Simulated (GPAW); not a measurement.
The basis that the transmission of a Ta chain with one S atom in line needs. The cell holds 15 atoms: 14 Ta and 1 S. Its edges and angles: a = 9.000 Å, b = 9.000 Å, c = 35.406 Å, α = 90.0°, β = 90.0°, γ = 90.0°. Regions: left lead, 7 atoms (7 Ta); channel, 1 atom (1 S); right lead, 7 atoms (7 Ta). Vacuum lies along a and b. The structure is stacked along c, and the current runs across the ab planes. The calculation used GPAW LCAO, PAW setups; Landauer transmission from Green's functions with principal layers (ASE), zero bias (and 1 further level or step) in GPAW 26.7.0, with DZP basis, PBE, grid spacing 0.2 Å, smearing width 0.1 eV, energies (-2, 2, 0.05) eV, broadening 0.0001 eV, 1×1×2 SCF mesh, 10 k-points along the leads, period 12 Å, temperature 500 K, bias (0.1, 0.2, 0.5, 1, 1.5, 2) V in one of its runs. The conductance is 2.23 G₀. The transmission at the Fermi level, mean of the spins is 2.24. It took 6 runs, 12 min in all on 1 thread of Arm Neoverse V2, shared host (the runs of this entry). In the dzp basis the junction conducts 2.23 G₀ at 500 K, with T = 2.24 a spin at the Fermi level; the szp basis reaches that conductance within 10 %. At the Fermi level the three most open eigenchannels pass 0.75, 0.75 and 0.58. The geometry was built from estimated bond lengths and not relaxed, so the numbers describe this model structure. The run had no spin polarisation, so a magnetic state, which chains and small molecules with open shells often have, wasn't tested. Spin-orbit coupling is left out, which matters for the heavy atoms here. The currents use the zero-bias T(E) throughout, which holds only while the bias is small against the distance to the nearest feature.

An In chain with one Ag atom in line: transmission at several levels. The cell holds 11 atoms: 10 In and 1 Ag. Cell: a = 9.000 Å, b = 9.000 Å, c = 32.133 Å, α = 90.0°, β = 90.0°, γ = 90.0°. Regions: left lead, 5 atoms (5 In); channel, 1 atom (1 Ag); right lead, 5 atoms (5 In). Vacuum lies along a and b. The structure is stacked along c, and the current runs across the ab planes. The calculation used GPAW LCAO, PAW setups; Landauer transmission from Green's functions with principal layers (ASE), zero bias (and 1 further level or step) in GPAW 26.7.0, with DZP basis, PBE, grid spacing 0.2 Å, smearing width 0.1 eV, energies (-2, 2, 0.05) eV, broadening 0.0001 eV, 1×1×3 SCF mesh, 13 k-points along the leads, period 8.85 Å, temperature 300 K, bias (0.1, 0.2, 0.5, 1, 1.5, 2) V in one of its runs. The conductance is 1.54 G₀. The transmission at the Fermi level, mean of the spins is 1.58. It took 6 runs, 3.8 min in all on 1 thread of Arm Neoverse V2, shared host (the runs of this entry). In the dzp basis the junction conducts 1.54 G₀ at 300 K, with T = 1.58 a spin at the Fermi level; the sz basis reaches that conductance within 10 %. At the Fermi level the three most open eigenchannels pass 0.86, 0.36 and 0.36. The geometry was built from estimated bond lengths and not relaxed, so the numbers describe this model structure. The run had no spin polarisation, so a magnetic state, which chains and small molecules with open shells often have, wasn't tested. Spin-orbit coupling is left out, which matters for the heavy atoms here. The currents use the zero-bias T(E) throughout, which holds only while the bias is small against the distance to the nearest feature.

[Hosts, paths, dates, database ids (printed as entryN), source tags and the programs' standing remarks are cut or masked in the printed files.]
